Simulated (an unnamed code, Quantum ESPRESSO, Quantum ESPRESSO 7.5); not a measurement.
**honeycomb AlN, 1 layer: response to a perpendicular field**

Aim: how honeycomb AlN, 1 layer screens a field along its normal, and what the field does to its bands.

Calculated with Quantum ESPRESSO 7.5; plane-wave DFT, RPBE, GBRV ultrasoft pseudopotentials made under PBE (geometry and cross-check by the unnamed code with PAW datasets; geometry under PBE).

## Step 1: Set-up

The cell holds 2 atoms: 1 N and 1 Al. Its edges and angles: a = 3.130 Å, b = 3.130 Å, c = 17.000 Å, α = 90.0°, β = 90.0°, γ = 120.0°. It derives from AlN. Vacuum lies along c.

Structure file:

```
CELL_PARAMETERS angstrom
3.13000 0.00000 0.00000
-1.56500 2.71066 0.00000
0.00000 0.00000 17.00000
ATOMIC_POSITIONS crystal
N 0.66667 0.33333 0.50000
Al 0.33333 0.66667 0.50000
```

This sheet is a model structure: its symmetry is held, and its stability is not tested here.

## Step 2: Relaxation with the unnamed code

A relaxation in the unnamed code fixes the structure of this slab for the runs on it.

Contents of input.yaml:

```yaml
crystal:
  lattice:
    - [3.13, 0.0, 0.0]
    - [-1.565, 2.7106595138, 0.0]
    - [0.0, 0.0, 17.0]
  atoms:
    - { symbol: "N", position: [0.6666666667, 0.3333333333, 0.5] }
    - { symbol: Al, position: [0.3333333333, 0.6666666667, 0.5] }
kpoints:
  mp_grid: { grid: [12, 12, 1] }
hamiltonian:
  xc: pbe
scf:
  occupations: { method: fermi_dirac, width: 0.05 }
  convergence: { dr2_threshold: 1.0e-08 }
efield:
  axis: 3
  dipole_correction: true
  ramp_position: 0.97
  ramp_width: 0.04
relax:
  f_tol: 0.01
  cell: { fix: [c, alpha, beta] }
output:
  write_potential: true
  write_density: true
  volumetric_format: npy
```

Launch:

```
dft run input.yaml --threads 2 --pin off --max-ram 4096MiB --backend cpu --events-out ev --progress --plain --runs-dir out
```

Numbers of over 12 decimals in the logs are rounded to 6 here.

The log of the run:

```text
Warning: relax.cell: scf.convergence.dr2_threshold = 1e-8 eV is looser than the 2e-10 eV advised for a relaxation that steers and ends on the stress (1e-10 eV for each atom of the cell: 2). What an SCF threshold leaves in a stress goes as its square root, and in the free energy as the threshold itself, and one threshold admits the most on a small cell: [figures from the program's tests cut] Set scf.convergence.dr2_threshold to 2e-10 eV or tighter. The threshold is an SCF's pass mark: one that does not reach it within its budget of iterations ends unconverged, or closes short of it on a stop that the run arms, and scf.convergence.dr2_threshold's page says what that costs each kind of run
Engine: dft, aarch64-unknown-linux-gnu
Pseudopotentials: kind: paw
Pseudopotential: N, paw, valence charge 5, recommended cutoff 420 eV (normal), N.paw
Pseudopotential: Al, paw, valence charge 3, recommended cutoff 420 eV (normal), Al.paw
Functional definition: PBE
  parameter kappa = 0.804
  parameter beta = 0.066725
  exchange = pbe_x(kappa = kappa, mu = beta*pi^2/3)
  correlation = pbe_c(beta = beta)
Crystal: 2 atoms, lattice volume = 144.234 Å³
Basis set: ecut = 420 eV, 2817 PW (Γ), exchange–correlation on 48×48×240 points (8 copies of the dense FFT grid, shifted against one another)
Bands: 8, of which v1, the nominal top of the filled ones, is band 4 counted from 1 (3 counted from 0)
Symmetry: 6 space group operations
k-points: 19 of 144 (time reversal used)
Non-local potential: N, projectors of the file, l = 0: 2, l = 1: 2, l = 2: 1
Non-local potential: Al, projectors of the file, l = 0: 2, l = 1: 2, l = 2: 1
PAW form: soft (Blöchl's): semilocal exchange-correlation on the pseudo side does not see the compensation charge
PAW one-centre angular grid: N, 110 points (default); XC on 64 Gauss nodes
PAW one-centre angular grid: Al, 110 points (default); XC on 64 Gauss nodes
Initial density: superposition of atomic densities (neutral atoms: chi_scale 0, normalization atom), corrected by the library's trained network
Initial wavefunctions: pseudopotential atomic-orbital guess
Functional: x = pbe(κ = 0.804, μ = 0.219515), c = pbe(β = 0.066725)
SCF iter   1: F=—  HF=-923.230188 eV  |F-HF|=—  |Δ(HF+E_count)|=         —  Δρ=9.14e-4  dr2=9.53e-4  ethr=1.77e-3  p=0.000 e·Å  D=1.63e-4 V/Å  ΔV_dip=-0.00 eV  dr2_dipole=3.11e-8  V_vac-E_F(+/−)=3.71/3.71 eV  ⟨swp⟩=6.6  Hψ=1358  notcnv=0
efield: sawtooth ramp at fractional position 0.9700 (set: `efield.ramp_position`, or a place that a band, a saddle search or an elastic batch's reference lends), width 0.0400; the density the first Hamiltonian is built on has a dipole p = 0.000 e·Å; the dipole correction subtracts the counter field D = 1.63e-4 V/Å, which shifts the + side's vacuum level by -0.00 eV against the − side's; the planar-averaged density in the ramp window peaks in size at 1.8e-5 e/Å³
preconditioner: auto → none  [insulator: Δε(μ)=2.924 eV  Ē_g=11.426 eV  σ=0.050 eV  W_gap=1.00  n_scr=8 (ndim 8)  ℏωp=8.7 eV  f_vac=0.713  D(μ)=0.00/eV (n_scr^D=0)  ε∞_Penn≈1.6]
SCF iter   2: F=—  HF=-923.232359 eV  |F-HF|=—  |Δ(HF+E_count)|=   2.17e-3  Δρ=4.45e-4  dr2=2.25e-4  ethr=1.19e-5  p=0.000 e·Å  D=2.31e-5 V/Å  ΔV_dip=-0.00 eV  dr2_dipole=1.77e-9  V_vac-E_F(+/−)=3.77/3.77 eV  ⟨swp⟩=2.6  Hψ=462  notcnv=0
SCF iter   3: F=—  HF=-923.233475 eV  |F-HF|=—  |Δ(HF+E_count)|=   1.12e-3  Δρ=3.00e-4  dr2=1.54e-4  ethr=2.82e-6  p=0.000 e·Å  D=1.19e-4 V/Å  ΔV_dip=-0.00 eV  dr2_dipole=5.67e-8  V_vac-E_F(+/−)=3.81/3.81 eV  ⟨swp⟩=2.6  Hψ=323  notcnv=0
SCF iter   4: F=—  HF=-923.233521 eV  |F-HF|=—  |Δ(HF+E_count)|=   4.67e-5  Δρ=2.86e-5  dr2=1.20e-6  ethr=1.92e-6  p=-0.000 e·Å  D=-7.79e-6 V/Å  ΔV_dip=0.00 eV  dr2_dipole=4.61e-10  V_vac-E_F(+/−)=3.83/3.83 eV  ⟨swp⟩=2.2  Hψ=280  notcnv=0
SCF iter   5: F=—  HF=-923.233428 eV  |F-HF|=—  |Δ(HF+E_count)|=   9.30e-5  Δρ=1.03e-5  dr2=1.47e-7  ethr=1.50e-8  p=0.000 e·Å  D=8.05e-6 V/Å  ΔV_dip=-0.00 eV  dr2_dipole=2.65e-10  V_vac-E_F(+/−)=3.83/3.83 eV  ⟨swp⟩=2.5  Hψ=298  notcnv=0
SCF iter   6: F=—  HF=-923.233429 eV  |F-HF|=—  |Δ(HF+E_count)|=   2.57e-7  Δρ=1.98e-6  dr2=2.42e-8  ethr=1.83e-9  p=-0.000 e·Å  D=-2.90e-5 V/Å  ΔV_dip=0.00 eV  dr2_dipole=3.88e-9  V_vac-E_F(+/−)=3.84/3.84 eV  ⟨swp⟩=2.7  Hψ=231  notcnv=0
SCF iter   7: F=-923.233429 eV  HF=-923.233429 eV  |F-HF|=8.25e-9  |Δ(HF+E_count)|=   6.52e-9  Δρ=1.03e-6  dr2=2.59e-9  ethr=1.25e-10  p=0.000 e·Å  D=2.67e-6 V/Å  ΔV_dip=-0.00 eV  dr2_dipole=2.92e-11  V_vac-E_F(+/−)=3.84/3.84 eV  ⟨swp⟩=8.6  Hψ=757  notcnv=0
SCF 1 converged in 7 iterations: F = -923.233429 eV  dr2 = 2.59e-9
  greatest PAW one-centre occupation: 0.790 electrons in one spin orbital (limit 2), on the N atom at site 0 (counted from 0), in its partial waves of l = 0
relax step   1: F+E_penalty+E_count = -923.23342863 eV  Δ(F+E_penalty+E_count) = +0.000e0 eV  max|allowed force component| = 1.669e-5 eV/Å  Δτ_max = 0.0000 Å  P = -0.077 GPa  Ω = 144.234 Å³  fix = [c, alpha, beta]  reactions: c +0.000 GPa  (7 SCF iters, accepted)
Crystal: 2 atoms, lattice volume = 144.108 Å³
Initial density: handed on by an earlier stage of this run
Initial wavefunctions: those handed on with the density
iter 1 solved again at ethr=4.48e-7 eV; its pass at ethr=3.10e-3 eV (dr2=3.59e-5 eV) is discarded
SCF iter   1: F=—  HF=-923.233681 eV  |F-HF|=—  |Δ(HF+E_count)|=         —  Δρ=1.34e-4  dr2=3.57e-5  ethr=4.48e-7  p=0.000 e·Å  D=2.67e-6 V/Å  ΔV_dip=-0.00 eV  dr2_dipole=1.07e-10  V_vac-E_F(+/−)=3.84/3.84 eV  ⟨swp⟩=1.1  Hψ=1211  notcnv=0
efield: sawtooth ramp at fractional position 0.9700 (set: `efield.ramp_position`, or a place that a band, a saddle search or an elastic batch's reference lends), width 0.0400; the density the first Hamiltonian is built on has a dipole p = 0.000 e·Å; the dipole correction subtracts the counter field D = 2.67e-6 V/Å, which shifts the + side's vacuum level by -0.00 eV against the − side's; the planar-averaged density in the ramp window peaks in size at 8.3e-8 e/Å³
preconditioner: auto → none  [insulator: Δε(μ)=2.905 eV  Ē_g=11.495 eV  σ=0.050 eV  W_gap=1.00  n_scr=8 (ndim 8)  ℏωp=8.7 eV  f_vac=0.724  D(μ)=0.00/eV (n_scr^D=0)  ε∞_Penn≈1.6]
SCF iter   2: F=—  HF=-923.233569 eV  |F-HF|=—  |Δ(HF+E_count)|=   1.12e-4  Δρ=9.64e-5  dr2=1.16e-5  ethr=4.47e-7  p=-0.000 e·Å  D=-5.52e-6 V/Å  ΔV_dip=0.00 eV  dr2_dipole=5.52e-11  V_vac-E_F(+/−)=3.83/3.83 eV  ⟨swp⟩=2.0  Hψ=226  notcnv=0
[...]
efield: sawtooth ramp at fractional position 0.9700 (set: `efield.ramp_position`, or a place that a band, a saddle search or an elastic batch's reference lends), width 0.0400; the density the first Hamiltonian is built on has a dipole p = -0.000 e·Å; the dipole correction subtracts the counter field D = -5.33e-7 V/Å, which shifts the + side's vacuum level by +0.00 eV against the − side's; the planar-averaged density in the ramp window peaks in size at 8.9e-8 e/Å³
preconditioner: auto → none  [insulator: Δε(μ)=2.910 eV  Ē_g=11.500 eV  σ=0.050 eV  W_gap=1.00  n_scr=8 (ndim 8)  ℏωp=8.8 eV  f_vac=0.724  D(μ)=0.00/eV (n_scr^D=0)  ε∞_Penn≈1.6]
SCF iter   2: F=—  HF=-923.233660 eV  |F-HF|=—  |Δ(HF+E_count)|=   1.15e-4  Δρ=1.09e-4  dr2=1.50e-5  ethr=5.78e-7  p=0.000 e·Å  D=8.88e-6 V/Å  ΔV_dip=-0.00 eV  dr2_dipole=6.97e-11  V_vac-E_F(+/−)=3.83/3.83 eV  ⟨swp⟩=2.0  Hψ=226  notcnv=0
SCF iter   3: F=—  HF=-923.233657 eV  |F-HF|=—  |Δ(HF+E_count)|=   3.53e-6  Δρ=1.84e-5  dr2=3.21e-7  ethr=1.87e-7  p=0.000 e·Å  D=4.71e-6 V/Å  ΔV_dip=-0.00 eV  dr2_dipole=2.77e-13  V_vac-E_F(+/−)=3.83/3.83 eV  ⟨swp⟩=2.1  Hψ=215  notcnv=0
SCF iter   4: F=—  HF=-923.233645 eV  |F-HF|=—  |Δ(HF+E_count)|=   1.13e-5  Δρ=1.50e-6  dr2=1.92e-9  ethr=1.25e-10  p=0.000 e·Å  D=5.66e-6 V/Å  ΔV_dip=-0.00 eV  dr2_dipole=1.96e-12  V_vac-E_F(+/−)=3.83/3.83 eV  ⟨swp⟩=7.0  Hψ=887  notcnv=0
SCF iter   5: F=-923.233645 eV  HF=-923.233645 eV  |F-HF|=1.10e-10  |Δ(HF+E_count)|=  4.76e-10  Δρ=2.76e-7  dr2=1.52e-10  ethr=2.40e-11  p=0.000 e·Å  D=3.04e-6 V/Å  ΔV_dip=-0.00 eV  dr2_dipole=1.90e-11  V_vac-E_F(+/−)=3.83/3.83 eV  ⟨swp⟩=5.2  Hψ=750  notcnv=0
SCF 3 converged in 5 iterations: F = -923.233645 eV  dr2 = 1.52e-10
relax step   3: F+E_penalty+E_count = -923.23364533 eV  Δ(F+E_penalty+E_count) = -9.136e-5 eV  max|allowed force component| = 5.045e-5 eV/Å  Δτ_max = 0.0000 Å  P = +0.000 GPa  Ω = 143.964 Å³  energy of the carried Pulay correction = +1.190e-4 eV  fix = [c, alpha, beta]  reactions: c +0.001 GPa  (5 SCF iters, accepted)
Initial wavefunctions: pseudopotential atomic-orbital guess (no wavefunctions were taken with the density)
iter 1 solved again at ethr=2.73e-7 eV; its pass at ethr=3.10e-3 eV (dr2=2.18e-5 eV) is discarded
SCF iter   1: F=—  HF=-923.233624 eV  |F-HF|=—  |Δ(HF+E_count)|=         —  Δρ=4.88e-6  dr2=4.99e-9  ethr=2.73e-7  p=0.000 e·Å  D=3.04e-6 V/Å  ΔV_dip=-0.00 eV  dr2_dipole=1.90e-11  V_vac-E_F(+/−)=3.83/3.83 eV  ⟨swp⟩=3.5  Hψ=1908  notcnv=0
efield: sawtooth ramp at fractional position 0.9700 (set: `efield.ramp_position`, or a place that a band, a saddle search or an elastic batch's reference lends), width 0.0400; the density the first Hamiltonian is built on has a dipole p = 0.000 e·Å; the dipole correction subtracts the counter field D = 3.04e-6 V/Å, which shifts the + side's vacuum level by -0.00 eV against the − side's; the planar-averaged density in the ramp window peaks in size at 9.0e-8 e/Å³
eigensolver tolerance schedule: the retry pair's looser diagonalisation over-reported the residual by 4371.48 of it (diagonalisation noise at 0.62 of the residual, at the tolerance the schedule requests for it); recorded, not acted on — ethr = c·dr2/N_el stays at c = 1.0e-1
preconditioner: auto → none  [insulator: Δε(μ)=2.905 eV  Ē_g=11.492 eV  σ=0.050 eV  W_gap=1.00  n_scr=8 (ndim 8)  ℏωp=8.8 eV  f_vac=0.724  D(μ)=0.00/eV (n_scr^D=0)  ε∞_Penn≈1.6]
SCF iter   2: F=—  HF=-923.233510 eV  |F-HF|=—  |Δ(HF+E_count)|=   1.14e-4  Δρ=2.59e-6  dr2=1.17e-9  ethr=6.23e-11  p=0.000 e·Å  D=6.49e-6 V/Å  ΔV_dip=-0.00 eV  dr2_dipole=9.47e-12  V_vac-E_F(+/−)=3.83/3.83 eV  ⟨swp⟩=11.9  Hψ=1237  notcnv=0
SCF iter   3: F=-923.233510 eV  HF=-923.233510 eV  |F-HF|=2.84e-10  |Δ(HF+E_count)|=   5.76e-9  Δρ=6.97e-7  dr2=2.53e-10  ethr=1.46e-11  p=0.000 e·Å  D=2.31e-6 V/Å  ΔV_dip=-0.00 eV  dr2_dipole=3.49e-11  V_vac-E_F(+/−)=3.83/3.83 eV  ⟨swp⟩=5.2  Hψ=755  notcnv=0
SCF 4 converged in 3 iterations: F = -923.233510 eV  dr2 = 2.53e-10
relax step   4: F+E_penalty+E_count = -923.23350998 eV  Δ(F+E_penalty+E_count) = +1.354e-4 eV  max|allowed force component| = 4.599e-5 eV/Å  Δτ_max = 0.0000 Å  P = -0.001 GPa  Ω = 143.964 Å³  fix = [c, alpha, beta]  reactions: c +0.000 GPa  stress off target by 1.67e-3 GPa on what of the cell is left free  SCF on the basis re-selected at this cell (its energy is not comparable with the rows above)  (3 SCF iters)
basis re-selected at this cell: Δ(F+E_penalty+E_count) = +1.354e-4 eV, ΔP = -0.001 GPa vs the last step (what re-selecting the basis moved, of the pressure what is left beyond the Pulay correction that the steps carried, after the strain that the cell walked since its last selection, with what the two solves' SCF thresholds leave and, on support functions, any second-order correction that the steps lacked; it is no m [...]
WARN: The output density's exchange-correlation potential varies sharply where the density is thin. Do not read a vacuum level from v_tot or v_xc, or from such a field of the output density. On a cell that repeats whose density bears no net charge and no dipole along the vacuum's axis use v_es (v_loc + v_h of the components); under efield.dipole_correction with no amplitude use v_es + v_field, which holds any externa [...]
SCF converged after 3 iterations
Free energy (F): -923.233510 eV
Harris-Foulkes:  -923.233510 eV  (|F-HF|=2.84e-10)
Internal energy: -923.233510 eV  (E = F + TS)
E sigma→0 (E₀):  -923.233510 eV
Fermi energy:    -2.029388 eV
Dipole field:    D = 0.000012 V/Å  (p = 0.000009 e·Å, saw-weighted, corrected)
Work function:   Φ+ = 3.8315 eV   Φ− = 3.8317 eV
Levels:          The Fermi level and band energies are counted from a zero that moves with the ramp; work functions are not
--- Per-component energies (eV) ---
  E_band       = -65.887036
  E_kinetic    = 155.740027
  E_local      = -1795.161738  (includes V_loc(G=0)·N_el)
  E_nonlocal   = 55.978153
  E_hartree    = 823.139361
  E_xc         = -100.057413
  E_vxc        = -105.453184  (∫ρ·V_xc dr)
  E_paw        = -595.178967  (= ΣΔE_a)
  E_vpaw       = -23.269052  (= ΣTr[D̂ρ^β])
  E_aug_tail   = 0.000095  (compensation charges beyond the density's cutoff)
  E_efield     = 0.000000  (sawtooth field / dipole correction)
  E_vefield    = -0.000016  (∫n·V_field dr)
  E_ewald      = 532.306972
  E_smearing   = -0.000000  (= −TS)
  E_closure    = -0.000000  (closes the sum)
  Σ components = -923.233510   (vs F -923.233510, Δ=0.00e0)
--- Forces (eV/Å), atoms counted from 1 ---
  atom   1  N      0.00000000     0.00000000     0.00003440
  atom   2  Al    -0.00000000     0.00000000    -0.00005758
  max |Σ_I F_I| component: 2.32e-5 eV/Å
--- Stress (GPa, compression-positive) ---
       -0.001670       0.000000       0.000000
        0.000000      -0.001670      -0.000000
        0.000000      -0.000000       0.000323
  P = ⅓ Tr σ = -0.0010 GPa (-0.010 kbar)
--- Band table (eV; the first three rows and the last of 19) ---
  k-point 0: bands = ["-17.1898", "-5.7670", "-4.2326", "-4.2326", "-0.6120", "1.3822", "1.8089", "2.9375"]
  k-point 1: bands = ["-17.1156", "-5.6720", "-4.6152", "-4.2881", "-0.3513", "1.4922", "1.9661", "3.1208"]
  k-point 2: bands = ["-16.9031", "-5.4954", "-5.3961", "-4.4347", "0.2458", "1.7963", "2.4178", "3.5138"]
  k-point 18: bands = ["-15.6196", "-7.3458", "-7.1150", "-3.5168", "2.5145", "4.5667", "4.7821", "5.6216"]
--- Relaxed structure (3 steps of the walk, 3 accepted, 1 SCFs on fresh bases) ---
  F+E_penalty+E_count = -923.23350998 eV   max|allowed force component| = 4.599e-5 eV/Å   (the final SCF, on the basis selected at the relaxed cell)
  cell:  # Å, volume = 143.9636 Å³
    - [3.127063, 0.0, 0]
    - [-1.563531, 2.708116, 0]
    - [0, 0, 17.0]
  atoms:
    - { symbol: N, position: [0.666667, 0.333333, 0.500000] }
    - { symbol: Al, position: [0.333333, 0.666667, 0.500000] }
```

Run time: 4.2 s. Hardware: 2 threads of Arm Neoverse V2, shared host; peak memory 0.36 GiB; 8.1 s of CPU time.

Little changed from the start: no atom moved by 0.005 Å and no cell edge by 0.1 %.

Numbers from this step:

| Quantity | Value |
| --- | --- |
| free energy | -923.2335 eV |
| Fermi energy | -2.029 eV |
| gap by band count | 2.905 eV |
| symmetry operations | 6 |
| dipole along the normal | 9.29e-6 e·Å |
| vacuum level at the upper face over a Fermi level inside the gap | 3.831 eV |
| vacuum level at the lower face over a Fermi level inside the gap | 3.832 eV |

(Continued in part 2 of 5.)

[Logs are printed without paths, hosts, clocks, repeated set-up lines and the standing remarks that a program may print on its own settings, such as how far it seeks lower states.]

[Hosts, paths, dates, database ids (printed as entryN), source tags and the programs' standing remarks are cut or masked in the printed files.]

[Maps of the electrostatic potential energy from the unnamed code leave out the sawtooth potential of an applied field or a dipole correction, so their vacuum need not be flat; planar profiles and work functions include it.]
